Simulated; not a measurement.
# NaCl (001) on Ir(100): work function and capacitance, part 2 of 5

How does NaCl (001) on Ir(100) act as a gate dielectric or work-function layer?

Plane-wave DFT, PBE-D3(BJ), built-in PAW.

So far, work function, upper face (eV): step 2 (the bare metal) 5.52.

### Step 3. Film on the metal, relaxed, 10 atoms, units 1

System of this step: 1 unit of NaCl (001) on Ir(100). The cell holds 10 atoms: 8 Ir, 1 Na and 1 Cl. Its edges and angles: a = 3.988 Å, b = 3.988 Å, c = 26.140 Å, α = 90.0°, β = 90.0°, γ = 90.0°. Regions: metal, 8 atoms (8 Ir); film, 2 atoms (1 Na and 1 Cl). Vacuum lies along c.

The structure is relaxed first, because levels and dipoles at a surface follow the positions of the outer atoms.

The input, input.yaml:

```yaml
crystal:
  lattice:
    - [3.98808225, 0.0, 0.0]
    - [0.0, 3.98808225, 0.0]
    - [0.0, 0.0, 26.1397545145]
  atoms:
    - { symbol: Ir, position: [0.0, 0.5, 0.3443031569] }
    - { symbol: Ir, position: [0.5, 0.0, 0.3443031569] }
    - { symbol: Ir, position: [0.0, 0.0, 0.415564404] }
    - { symbol: Ir, position: [0.5, 0.5, 0.415564404] }
    - { symbol: Ir, position: [0.0, 0.5, 0.486825651] }
    - { symbol: Ir, position: [0.5, 0.0, 0.486825651] }
    - { symbol: Ir, position: [0.0, 0.0, 0.5580868981] }
    - { symbol: Ir, position: [0.5, 0.5, 0.5580868981] }
    - { symbol: Na, position: [0.5, 0.5, 0.6556968431] }
    - { symbol: Cl, position: [0.0, 0.0, 0.6556968431] }
kpoints:
  mp_grid: { grid: [8, 8, 1] }
hamiltonian:
  xc: pbe
  dispersion: d3bj
scf:
  occupations: { method: fermi_dirac, width: 0.1 }
  convergence: { dr2_threshold: 1.0e-09 }
efield:
  axis: 3
  dipole_correction: true
  ramp_position: 0.97
  ramp_width: 0.06
relax:
  f_tol: 0.01
  max_steps: 90
  constraints: [{ sites: [0, 1, 2, 3] }]
output:
  write_potential: true
  write_density: true
  volumetric_format: npy
```

The run is started by

```
> dft run input.yaml --threads 8 --pin off --max-ram 12288MiB --backend cpu --events-out ev --progress --plain --runs-dir out
```

Numbers of over 12 decimals in the logs are rounded to 6 here.

The program printed:

```text
[...]
Crystal: 10 atoms, lattice volume = 415.748 Å³
Basis set: ecut = 420 eV, 8151 PW (Γ), exchange–correlation on 54×54×360 points (8 copies of the dense FFT grid, shifted against one another)
Bands: 92, of which v1, the nominal top of the filled ones, is band 76 counted from 1 (75 counted from 0)
Symmetry: 8 space group operations
[...]
k-points: 15 of 64
[...]
SCF iter   1: F=—  HF=-98050.266188 eV  |F-HF|=—  |Δ(HF+E_count)|=         —  Δρ=1.00e-2  dr2=5.08e0  ethr=1.77e-3  p=0.310 e·Å  D=1.35e-1 V/Å  ΔV_dip=-3.53 eV  dr2_dipole=1.17e0  V_vac-E_F(+/−)=1.66/5.18 eV  ⟨swp⟩=7.8  Hψ=5741  notcnv=0  defer=9
[...]
SCF iter  12: F=-98050.094186 eV  HF=-98050.094186 eV  |F-HF|=2.69e-9  |Δ(HF+E_count)|=   1.19e-8  Δρ=1.87e-7  dr2=1.51e-10  ethr=1.00e-12  p=0.237 e·Å  D=1.03e-1 V/Å  ΔV_dip=-2.70 eV  dr2_dipole=6.77e-12  V_vac-E_F(+/−)=2.79/5.49 eV  ⟨swp⟩=8.1  Hψ=7867  notcnv=0
SCF 1 converged in 12 iterations: F = -98050.094186 eV  dr2 = 1.51e-10
[...]
relax step   1: F+E_penalty+E_count = -98050.09418631 eV  Δ(F+E_penalty+E_count) = +0.000e0 eV  max|allowed force component| = 3.052e0 eV/Å  Δτ_max = 0.0000 Å  (12 SCF iters, accepted)
[...]
SCF iter  11: F=-98050.349848 eV  HF=-98050.349848 eV  |F-HF|=1.03e-9  |Δ(HF+E_count)|=   5.38e-9  Δρ=1.48e-7  dr2=1.75e-10  ethr=1.00e-12  p=0.234 e·Å  D=1.02e-1 V/Å  ΔV_dip=-2.67 eV  dr2_dipole=1.13e-11  V_vac-E_F(+/−)=2.85/5.52 eV  ⟨swp⟩=8.1  Hψ=8096  notcnv=0
SCF 2 converged in 11 iterations: F = -98050.349848 eV  dr2 = 1.75e-10
relax step   2: F+E_penalty+E_count = -98050.34984765 eV  Δ(F+E_penalty+E_count) = -2.557e-1 eV  max|allowed force component| = 1.066e0 eV/Å  Δτ_max = 0.1976 Å  (11 SCF iters, accepted)
SCF iter   1: F=—  HF=-98050.397545 eV  |F-HF|=—  |Δ(HF+E_count)|=         —  Δρ=2.57e-3  dr2=1.59e-2  ethr=2.16e-3  p=0.234 e·Å  D=1.02e-1 V/Å  ΔV_dip=-2.67 eV  dr2_dipole=2.82e-5  V_vac-E_F(+/−)=2.85/5.52 eV  ⟨swp⟩=4.4  Hψ=2563  notcnv=0  defer=31
[...]
SCF iter  10: F=-98050.397278 eV  HF=-98050.397278 eV  |F-HF|=1.30e-9  |Δ(HF+E_count)|=   8.09e-9  Δρ=1.41e-7  dr2=1.82e-10  ethr=1.00e-12  p=0.244 e·Å  D=1.06e-1 V/Å  ΔV_dip=-2.78 eV  dr2_dipole=3.35e-12  V_vac-E_F(+/−)=2.74/5.52 eV  ⟨swp⟩=8.7  Hψ=8232  notcnv=0
SCF 3 converged in 10 iterations: F = -98050.397278 eV  dr2 = 1.82e-10
relax step   3: F+E_penalty+E_count = -98050.39727752 eV  Δ(F+E_penalty+E_count) = -4.743e-2 eV  max|allowed force component| = 1.344e-1 eV/Å  Δτ_max = 0.0880 Å  (10 SCF iters, accepted)
[...]
relax step   4: F+E_penalty+E_count = -98050.40026129 eV  Δ(F+E_penalty+E_count) = -2.984e-3 eV  max|allowed force component| = 3.311e-2 eV/Å  Δτ_max = 0.0234 Å  (9 SCF iters, accepted)
SCF iter   1: F=—  HF=-98050.400171 eV  |F-HF|=—  |Δ(HF+E_count)|=         —  Δρ=3.61e-4  dr2=1.47e-3  ethr=7.80e-6  p=0.237 e·Å  D=1.03e-1 V/Å  ΔV_dip=-2.70 eV  dr2_dipole=4.99e-4  V_vac-E_F(+/−)=2.81/5.51 eV  ⟨swp⟩=2.1  Hψ=2488  notcnv=0  defer=31
[...]
SCF iter   8: F=-98050.400498 eV  HF=-98050.400498 eV  |F-HF|=2.71e-9  |Δ(HF+E_count)|=   8.45e-9  Δρ=2.93e-7  dr2=5.93e-10  ethr=1.00e-12  p=0.233 e·Å  D=1.02e-1 V/Å  ΔV_dip=-2.66 eV  dr2_dipole=2.08e-11  V_vac-E_F(+/−)=2.86/5.51 eV  ⟨swp⟩=7.5  Hψ=9363  notcnv=0
SCF 5 converged in 8 iterations: F = -98050.400498 eV  dr2 = 5.93e-10
relax step   5: F+E_penalty+E_count = -98050.40049757 eV  Δ(F+E_penalty+E_count) = -2.363e-4 eV  max|allowed force component| = 9.111e-3 eV/Å  Δτ_max = 0.0147 Å  (8 SCF iters, accepted)
NSCF: frozen V_eff on 15 k-points
[...]
SCF converged after 8 iterations
Free energy (F): -98050.400498 eV
[...]
Internal energy: -98049.984225 eV  (E = F + TS)
E sigma→0 (E₀):  -98050.192361 eV
Entropy (-TS):   -0.416272 eV (-41.627 meV/atom)
Fermi energy:    4.797153 eV
Dipole field:    D = 0.101595 V/Å  (p = 0.233421 e·Å, saw-weighted, corrected)
Work function:   Φ+ = 2.8588 eV   Φ− = 5.5145 eV
[...]
--- Forces (eV/Å), atoms counted from 1 ---
  atom   1  Ir     0.00000000     0.00000000     1.00788405
  atom   2  Ir    -0.00000000     0.00000000     1.00788405
  atom   3  Ir     0.00000000     0.00000000    -0.95325629
  atom   4  Ir    -0.00000000     0.00000000    -1.04803619
  atom   5  Ir     0.00000000     0.00000000    -0.00107254
  atom   6  Ir    -0.00000000     0.00000000    -0.00107254
  atom   7  Ir    -0.00000000     0.00000000    -0.00911070
  atom   8  Ir     0.00000000     0.00000000    -0.00202789
  atom   9  Na     0.00000000     0.00000000     0.00004332
  atom  10  Cl     0.00000000     0.00000000    -0.00125588
  max |Σ_I F_I| component: 2.06e-5 eV/Å
--- Band table (eV; the first three rows and the last of 15) ---
  k-point 0: bands = [... 72 lower, 4.9811, 4.9811, 5.2365, 5.3800, 5.6458, 5.6881, 5.7499, 5.8109, ... 12 higher]
  k-point 1: bands = [... 72 lower, 4.7510, 4.8117, 5.0936, 5.1212, 5.1927, 5.4587, 5.4866, 5.5937, ... 12 higher]
  k-point 2: bands = [... 72 lower, 4.3257, 4.4275, 4.4519, 4.8249, 4.8797, 4.8831, 5.0318, 5.3874, ... 12 higher]
  k-point 14: bands = [... 72 lower, 4.5451, 4.5451, 4.5605, 4.7456, 5.5882, 5.6089, 5.6089, 5.7335, ... 12 higher]
--- Relaxed structure (5 steps of the walk, 5 accepted, 0 SCFs on fresh bases) ---
  F+E_penalty+E_count = -98050.40049757 eV   max|allowed force component| = 9.111e-3 eV/Å
  atoms:
    - { symbol: Ir, position: [0.0, 0.5, 0.3443031569] }
    - { symbol: Ir, position: [0.5, 0.0, 0.3443031569] }
    - { symbol: Ir, position: [0.0, 0.0, 0.415564] }
    - { symbol: Ir, position: [0.5, 0.5, 0.415564] }
    - { symbol: Ir, position: [0, 0.5, 0.488303] }
    - { symbol: Ir, position: [0.5, 0.0, 0.488303] }
    - { symbol: Ir, position: [0, 0.0, 0.559351] }
    - { symbol: Ir, position: [0.5, 0.5, 0.553101] }
    - { symbol: Na, position: [0.5, 0.5, 0.660317] }
    - { symbol: Cl, position: [0, 0.0, 0.659861] }
```

Wall time 70 s (8 threads of Arm Neoverse N1, shared host); peak memory 1.9 GiB.

This run has no spin polarisation, although Ir can carry a moment.

Relaxation path:

```csv
step,energy less that of the first step (eV),largest force component (eV/Å)
1,0.0000,3.0525
2,-0.2557,1.0655
3,-0.3031,0.1344
4,-0.3061,0.0331
5,-0.3063,0.0091
```

Forces are held to the 8 operations that the run works with; a distortion that breaks them can't arise in this run.

The atoms that moved most (Å):

```csv
atom,dx,dy,dz,length
Ir8,0.000,0.000,-0.130,0.130
Na9,0.000,0.000,0.121,0.121
Cl10,0.000,0.000,0.109,0.109
Ir5,0.000,0.000,0.039,0.039
Ir6,0.000,0.000,0.039,0.039
Ir7,0.000,0.000,0.033,0.033
```

Numbers from this step:

* energy at zero smearing: -98050.1924 eV
* work function, upper face: 2.859 eV
* work function, lower face: 5.514 eV
* dipole along the normal: 0.2334 e·Å
* step between the vacuum levels: -2.656 eV

Running mean over 1.863 and then 2.82 Å of the planar mean; the ramp of the sawtooth is left out. The electron's electrostatic potential energy less the Fermi level by z:

```csv
z (Å),electron's electrostatic potential energy less the Fermi level (eV)
4,5.51
5,5.50
6,5.22
7,2.61
8,-3.11
9,-8.95
10,-12.0
11,-12.3
12,-12.6
13,-12.8
14,-11.8
15,-7.83
16,-4.63
17,-2.74
18,-1.48
19,0.994
20,2.65
21,2.85
22,2.86
23,2.86
```

The relaxation took 5 steps and lowered the energy by 0.31 eV; the largest force on the free atoms ends at 0.0091 eV/Å.

The work function is now 2.86 eV, -2.66 eV from the bare metal.

### Step 4. Atoms held, 10 atoms, units 1, field 0.1 V/Å

A sawtooth potential applies the field, turning back in the middle of the vacuum. With the dipole correction the typed value is the field outside the slab. The induced dipole is small, so the SCF threshold is tight.

The input, input.yaml:

```yaml
crystal:
  lattice:
    - [3.98808225, 0.0, 0.0]
    - [0.0, 3.98808225, 0.0]
    - [0.0, 0.0, 26.1397545145]
  atoms:
    - { symbol: Ir, position: [0.0, 0.5, 0.3443031569] }
    - { symbol: Ir, position: [0.5, 0.0, 0.3443031569] }
    - { symbol: Ir, position: [0.0, 0.0, 0.415564404] }
    - { symbol: Ir, position: [0.5, 0.5, 0.415564404] }
    - { symbol: Ir, position: [0.0, 0.5, 0.4883032475] }
    - { symbol: Ir, position: [0.5, 0.0, 0.4883032475] }
    - { symbol: Ir, position: [0.0, 0.0, 0.5593506755] }
    - { symbol: Ir, position: [0.5, 0.5, 0.553100886] }
    - { symbol: Na, position: [0.5, 0.5, 0.6603166] }
    - { symbol: Cl, position: [0.0, 0.0, 0.6598612403] }
kpoints:
  mp_grid: { grid: [8, 8, 1] }
hamiltonian:
  xc: pbe
  dispersion: d3bj
scf:
  occupations: { method: fermi_dirac, width: 0.1 }
  convergence: { dr2_threshold: 1.0e-10 }
efield:
  axis: 3
  dipole_correction: true
  ramp_position: 0.97
  ramp_width: 0.06
  amplitude: 0.1
output:
  write_potential: true
  write_density: true
  volumetric_format: npy
```

The program printed:

```text
[...]
Crystal: 10 atoms, lattice volume = 415.748 Å³
Basis set: ecut = 420 eV, 8151 PW (Γ)
Bands: 92, of which v1, the nominal top of the filled ones, is band 76 counted from 1 (75 counted from 0)
Symmetry: 8 space group operations
[...]
k-points: 15 of 64
[...]
SCF iter   1: F=—  HF=-98051.804492 eV  |F-HF|=—  |Δ(HF+E_count)|=         —  Δρ=2.89e-2  dr2=5.88e0  ethr=3.10e-3  p=0.098 e·Å  D=4.25e-2 V/Å  ΔV_dip=-1.11 eV  dr2_dipole=7.29e-3  V_vac-E_F(+/−)=7.24/5.97 eV  ⟨swp⟩=8.3  Hψ=5999  notcnv=0  defer=12
[...]
SCF iter  13: F=-98050.428452 eV  HF=-98050.428452 eV  |F-HF|=3.64e-10  |Δ(HF+E_count)|=  2.47e-10  Δρ=5.59e-8  dr2=2.61e-11  ethr=1.00e-12  p=0.328 e·Å  D=1.43e-1 V/Å  ΔV_dip=-3.73 eV  dr2_dipole=2.63e-12  V_vac-E_F(+/−)=3.52/4.86 eV  ⟨swp⟩=13.0  Hψ=4160  notcnv=0
SCF 1 converged in 13 iterations: F = -98050.428452 eV  dr2 = 2.61e-11
[...]
SCF converged after 13 iterations
Free energy (F): -98050.428452 eV
[...]
Internal energy: -98050.012668 eV  (E = F + TS)
E sigma→0 (E₀):  -98050.220560 eV
Entropy (-TS):   -0.415784 eV (-41.578 meV/atom)
Fermi energy:    4.773422 eV
Dipole field:    D = 0.142592 V/Å  (p = 0.327616 e·Å, saw-weighted, corrected)
Work function:   not extracted (applied field tilts the vacuum); planar V_es + V_field profile in the machine report
[...]
--- Band table (eV; the first three rows and the last of 15) ---
  k-point 0: bands = [... 72 lower, 4.9577, 4.9577, 5.2121, 5.3560, 5.6218, 5.6644, 5.7400, 5.7872, ... 12 higher]
  k-point 1: bands = [... 72 lower, 4.7277, 4.7875, 5.0704, 5.0973, 5.1689, 5.4326, 5.4631, 5.5718, ... 12 higher]
  k-point 2: bands = [... 72 lower, 4.3018, 4.4025, 4.4282, 4.8023, 4.8564, 4.8595, 5.0088, 5.3637, ... 12 higher]
  k-point 14: bands = [... 72 lower, 4.5214, 4.5214, 4.5366, 4.7218, 5.5645, 5.5851, 5.5851, 5.7108, ... 12 higher]
```

It took 22 s on 8 threads; peak memory 1.8 GiB; 2.9 min of CPU time.

Numbers from this step:

- energy at zero smearing: -98050.2206 eV
- dipole along the normal: 0.3276 e·Å

The dipole is 0.328 e·Å.

### Step 5. Single point, 10 atoms, units 1, field -0.1 V/Å

input.yaml, as its differences from that of step 4:

```diff
@@ -29,3 +29,3 @@
   ramp_width: 0.06
-  amplitude: 0.1
+  amplitude: -0.1
 output:
```

The program printed:

```text
[...]
Crystal: 10 atoms, lattice volume = 415.748 Å³
Basis set: ecut = 420 eV, 8151 PW (Γ)
Bands: 92, of which v1, the nominal top of the filled ones, is band 76 counted from 1 (75 counted from 0)
Symmetry: 8 space group operations
[...]
k-points: 15 of 64
[...]
SCF iter   1: F=—  HF=-98051.791970 eV  |F-HF|=—  |Δ(HF+E_count)|=         —  Δρ=2.89e-2  dr2=6.02e0  ethr=3.10e-3  p=-0.098 e·Å  D=-4.25e-2 V/Å  ΔV_dip=1.11 eV  dr2_dipole=5.80e-3  V_vac-E_F(+/−)=5.97/7.27 eV  ⟨swp⟩=8.3  Hψ=6016  notcnv=0  defer=14
[...]
SCF iter  13: F=-98050.381781 eV  HF=-98050.381781 eV  |F-HF|=1.16e-10  |Δ(HF+E_count)|=  4.07e-10  Δρ=7.13e-8  dr2=3.25e-11  ethr=1.00e-12  p=0.139 e·Å  D=6.04e-2 V/Å  ΔV_dip=-1.58 eV  dr2_dipole=3.33e-12  V_vac-E_F(+/−)=2.14/6.12 eV  ⟨swp⟩=12.7  Hψ=4344  notcnv=0
SCF 1 converged in 13 iterations: F = -98050.381781 eV  dr2 = 3.25e-11
[...]
SCF converged after 13 iterations
Free energy (F): -98050.381781 eV
[...]
Internal energy: -98049.965012 eV  (E = F + TS)
E sigma→0 (E₀):  -98050.173397 eV
Entropy (-TS):   -0.416769 eV (-41.677 meV/atom)
Fermi energy:    4.818779 eV
Dipole field:    D = 0.060438 V/Å  (p = 0.138860 e·Å, saw-weighted, corrected)
Work function:   not extracted (applied field tilts the vacuum); planar V_es + V_field profile in the machine report
[...]
--- Band table (eV; the first three rows and the last of 15) ---
  k-point 0: bands = [... 72 lower, 5.0024, 5.0024, 5.2587, 5.4019, 5.6677, 5.7098, 5.7508, 5.8324, ... 12 higher]
  k-point 1: bands = [... 72 lower, 4.7722, 4.8338, 5.1145, 5.1431, 5.2144, 5.4826, 5.5080, 5.6128, ... 12 higher]
  k-point 2: bands = [... 72 lower, 4.3476, 4.4505, 4.4736, 4.8454, 4.9009, 4.9046, 5.0527, 5.4090, ... 12 higher]
  k-point 14: bands = [... 72 lower, 4.5667, 4.5667, 4.5824, 4.7672, 5.6097, 5.6307, 5.6307, 5.7541, ... 12 higher]
```

Wall time 23 s (8 threads); peak memory 1.8 GiB.

Numbers from this step:

```yaml
energy_at_zero_smearing: -98050.1734 eV
dipole_along_the_normal: 0.1389 e·Å
```

The dipole is 0.139 e·Å.

### Step 6. Response with the atoms held, 10 atoms, units 1

This step: plane-wave DFT, PBE-D3(BJ), built-in PAW; a film on a metal in a field, atoms held.

The two fields give this film's response with the atoms held: the electronic part.

This step gave:

```yaml
equivalent_conductor_thickness_p_eps_0ae: 10.74 Å
distance_between_the_outer_atoms: 8.261 Å
vacuum_equivalent_thickness: -0.8408 Å
film_thickness: 2.639 Å
```

Local field over the applied field, running mean. From the potentials at -0.1 and 0.1 V/Å; running mean over 1.863 and then 2.82 Å. The local field over applied field by z:

z (Å), local field over applied field and a bar from the least value:
```
        5      0.978 ##############################
        6      0.882 ###########################
        7      0.631 ###################
        8      0.306 #########
        9      0.074 ##
       10      0.000 
       11      0.000 
       12     -0.002 
       13     -0.002 
       14      0.013 
       15      0.062 ##
       16      0.126 ####
       17      0.229 #######
       18      0.425 #############
       19      0.685 #####################
       20      0.890 ###########################
       21      0.974 #############################
       22      0.995 ##############################
```

The induced electron density oscillates, so the rows of the table below give means over windows of 1 Å about each position, cut where the curve ends. Its maxima inside the range that stand out by 2 % of the span (Å: e/Å³ per V/Å): 7.8: 0.00437, 9.0: 2.7e-4, 11.2: 1.6e-4, 13.4: 1.8e-4, 14.4: 4.9e-4, 15.0: 4.0e-5, 16.4: 5.0e-4, 17.1: 3.8e-4. Its minima: 8.7: -7.9e-4, 9.3: -5.3e-4, 12.5: -7.0e-5, 13.9: -3.9e-4, 14.7: -1.9e-4, 15.4: -0.00183, 16.8: 1.8e-4, 18.2: -0.00330.

Electrons, planar mean, per unit field. The induced electron density by z; means over each step:

z (Å), induced electron density (e/Å³ per V/Å) and a bar from the least value:
```
        5    0.00006 ##############
        6    0.00043 ###############
        7    0.00217 #########################
        8    0.00314 ##############################
        9   -0.00029 ############
       10   -0.00004 #############
       11    0.00009 ##############
       12   -0.00004 #############
       13    0.00003 #############
       14    0.00001 #############
       15   -0.00064 ##########
       16   -0.00042 ###########
       17    0.00022 ##############
       18   -0.00247 
       19   -0.00174 ####
       20   -0.00042 ###########
       21   -0.00009 #############
       22   -0.00002 #############
```

By hand: between -0.1 and 0.1 V/Å the dipole changes by 0.1888 e·Å, a slope of 0.9438 e·Å²/V. A perfect conductor of thickness t has p = ε₀AEt, so t = 180.95 × 0.9438 / 15.905 = 10.74 Å (e/ε₀ = 180.95 V·Å, A in Å²).

From the metal's top layer to the film's top atom it is 2.6 Å, gap included. Seen from far outside, the potential is that of a bare conductor whose surface lies 0.84 Å over the top atom: the vacuum-equivalent thickness, -0.84 Å.

(Part 2 of 5 ends here.)

[Logs are printed without paths, hosts, clocks, repeated set-up lines and the standing remarks that a program may print on its own settings, such as how far it seeks lower states.]

[Hosts, paths, dates, database ids (printed as entryN), source tags and the programs' standing remarks are cut or masked in the printed files.]

[Maps of the electrostatic potential energy from the program leave out the sawtooth potential of an applied field or a dipole correction, so their vacuum need not be flat; planar profiles and work functions include it.]
